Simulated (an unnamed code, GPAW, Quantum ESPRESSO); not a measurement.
# Photoemission of graphene with a substitutional Fe in every 8 sites, part 10 of 10

What would XPS and angle-resolved spectra of graphene with a substitutional Fe in every 8 sites look like?

unnamed code, Quantum ESPRESSO 7.5 and GPAW 26.7.0; DFT, PBEsol, plane-wave PAW, default files, scalar-relativistic (the session's first sound run).

So far, work function, upper face (eV): step 2 (the plain sheet, PBEsol) 4.34; step 4 (bands, DOS and potential, PBEsol) 2.92; step 5 (with LDA) 3.22; step 7 (Quantum ESPRESSO: planar potential) 2.97; step 10 (the same cell in GPAW, PBEsol, GPAW) 2.94.

## (11) GPAW with atomic orbitals (continued)

Level of this step: DFT, PBEsol, PAW datasets of GPAW, numerical atomic orbitals (LCAO), scalar-relativistic (GPAW).

From the Fermi level. Table of planar mean, electrostatic potential by z:

z (Å), planar mean, electrostatic potential (eV) and a bar from the least value:
```
      0.0        3.3 #############################
      0.5        4.6 ##############################
      1.0        4.6 ##############################
      1.5        4.6 ##############################
      2.0        4.6 ##############################
      2.5        4.6 ##############################
      3.0        4.6 ##############################
      3.5        4.6 ##############################
      4.0        4.6 ##############################
      4.5        4.6 ##############################
      5.0        4.6 ##############################
      5.5        4.3 ##############################
      6.0        2.4 ############################
      6.5       -8.1 ###################
      7.0      -30.7 
      7.5       -9.8 ##################
      8.0       -4.6 ######################
      8.5       -0.2 ##########################
      9.0        1.5 ###########################
      9.5        1.9 ############################
     10.0        1.9 ############################
     10.5        2.0 ############################
     11.0        2.0 ############################
     11.5        2.0 ############################
     12.0        2.0 ############################
     12.5        2.0 ############################
     13.0        2.0 ############################
     13.5        2.0 ############################
     14.0        2.0 ############################
```

The DOS has structure finer than the step of the table below, so its rows give means over 0.5 eV, whole bins alone (the curve runs from -20.2 to 7.85 eV). Peaks (eV: height): -5.45: 8.46, -3.75: 5.34, -1.65: 4.95, -0.35: 10.8, 2.15: 5.43, 3.05: 4.45, 3.85: 5.19.

Table of DOS by E, zero at the Fermi level; means over each step:

E (eV), DOS (states/eV/cell) and a bar:
```
    -19.5        0.0 
    -19.0        0.5 ##
    -18.5        1.6 ########
    -18.0        1.8 #########
    -17.5        0.5 ##
    -17.0        1.5 ########
    -16.5        0.9 #####
    -16.0        0.6 ###
    -15.5        0.8 ####
    -15.0        2.4 ############
    -14.5        1.5 ########
    -14.0        0.1 
    -13.5        0.3 #
    -13.0        2.2 ###########
    -12.5        1.2 ######
    -12.0        1.1 ######
    -11.5        1.1 ######
    -11.0        1.4 #######
    -10.5        1.9 ##########
    -10.0        0.9 #####
     -9.5        1.1 #####
     -9.0        1.0 #####
     -8.5        1.5 #######
     -8.0        1.2 ######
     -7.5        1.9 ##########
     -7.0        2.8 ##############
     -6.5        3.3 #################
     -6.0        2.5 #############
     -5.5        5.9 ##############################
     -5.0        0.9 #####
     -4.5        3.0 ###############
     -4.0        3.1 ################
     -3.5        3.1 ###############
     -3.0        3.0 ###############
     -2.5        2.3 ############
     -2.0        3.0 ###############
     -1.5        2.2 ###########
     -1.0        0.0 
     -0.5        5.6 ############################
      0.0        2.8 ##############
      0.5        1.7 ########
      1.0        1.8 #########
      1.5        0.3 ##
      2.0        3.8 ###################
      2.5        3.2 ################
      3.0        4.1 #####################
      3.5        2.0 ##########
      4.0        3.4 #################
      4.5        1.0 #####
      5.0        0.7 ###
      5.5        0.8 ####
      6.0        0.5 ###
      6.5        0.3 #
      7.0        0.1 #
      7.5        0.8 ####
```

Levels are drawn here with a half width of 0.08 eV, so heights of A(k,E) don't compare between steps with other widths.

## (12) The programs side by side

Same cell, functional and SCF mesh; potentials, basis and cutoffs are each program's own. Levels count from each run's own zero. The LCAO run uses a double-zeta polarised basis, which isn't converged: its levels can miss those of plane waves by tenths of an eV or more, filled ones included.

```
                      quantity  unnamed    QE   GPAW  GPAW LCAO
work function, upper face (eV)    2.92   2.97   2.94       1.96
               level at K (eV)   -1.60  -1.60  -1.61      -1.65
               level at K (eV)   -1.60  -1.60  -1.61      -1.65
               level at K (eV)    1.44   1.44   1.44       1.45
               level at K (eV)    1.44   1.44   1.44       1.45
               level at Γ (eV)    1.41   1.35   1.41          -
               level at Γ (eV)    1.41   1.35   1.41          -
               level at Γ (eV)    3.42      -   3.42          -
               level at Γ (eV)    3.42      -   3.42          -
               level at M (eV)   -3.75  -3.74  -3.74          -
               level at M (eV)   -3.75  -3.74  -3.74          -
               level at M (eV)    1.84   1.85   1.83       1.92
               level at M (eV)    1.84   1.85   1.83       1.92
```

## (13) What came out

```json
{
  "work function": "2.92 eV (other face 4.75 eV)",
  "change from the clean face": "-1.41 eV",
  "Fe 3d centre of the filled part above −10 eV, from the plotted curve, centre": "-2.07 eV"
}
```

What this shows: The Fermi level of graphene with a substitutional Fe in every 8 sites lies 2.92 eV (other face 4.75 eV) below the vacuum, a change of -1.41 eV from the clean face. A full set of core levels wasn't obtained in this session. At 21.2 eV the valence spectrum has its highest listed peaks within 10.8 eV at 0.3 eV (Fe 3d), 1.8 eV (C 2p), 3.7 eV (C 2p), 5.4 eV (C 2p) and 6.2 eV (C 2p). At 1486.7 eV the valence spectrum has its highest listed peaks within 20.2 eV at 0.3 eV (Fe 3d) and 1.7 eV (Fe 3d). The shell named is the one with most of the intensity, cross sections included, not always the one with most states there. In the main run, from 1486.7 eV towards hard X-rays the C 2s share grows by 27 points, as its cross section falls more slowly with photon energy than those of the shells it gains on. With LDA, the work function moves from 2.92 to 3.22 eV. The plane-wave programs agree on the work function, upper face to 0.05 eV. Over the 10 levels in this table, those of QE differ from the unnamed code's by 0.018 eV on average and 0.059 eV at most, matching each to the nearest level within 0.3 eV; 2 of 12 found no partner that near. Over the 12 levels in this table, those of GPAW differ from the unnamed code's by 0.005 eV on average and 0.012 eV at most, matching each to the nearest level within 0.3 eV. Over the 6 levels in this table, those of GPAW LCAO differ from the unnamed code's by 0.044 eV on average and 0.073 eV at most, matching each to the nearest level within 0.3 eV; 6 of 12 found no partner that near. Small or evenly spaced maxima in the DOS and spectra can be ripples of the k-mesh. At this density the changes form an ordered array, so the bands, the Fermi level and the work function aren't those of a dilute defect.

Wall times in the study that this comes from, which may hold more runs than are used here (FeC7, 8 atoms), on shared hosts:

| program | run | level | k-mesh | cutoff | hardware | wall time |
| --- | --- | --- | --- | --- | --- | --- |
| unnamed code | SCF, states at listed k-points, fields at the nuclei and DOS | PBEsol, spin-polarised | 12×12×1 | 420 eV | 4 threads of Arm Neoverse V1 | 1.7 min |

Each time is that of one step. Some steps read the files of earlier runs, which need not all be listed here.

[Logs are printed without paths, hosts, clocks, repeated set-up lines and the standing remarks that a program may print on its own settings, such as how far it seeks lower states.]

[Hosts, paths, dates, database ids (printed as entryN), source tags and the programs' standing remarks are cut or masked in the printed files.]

[Maps of the electrostatic potential energy from the unnamed code leave out the sawtooth potential of an applied field or a dipole correction, so their vacuum need not be flat; work functions include it.]
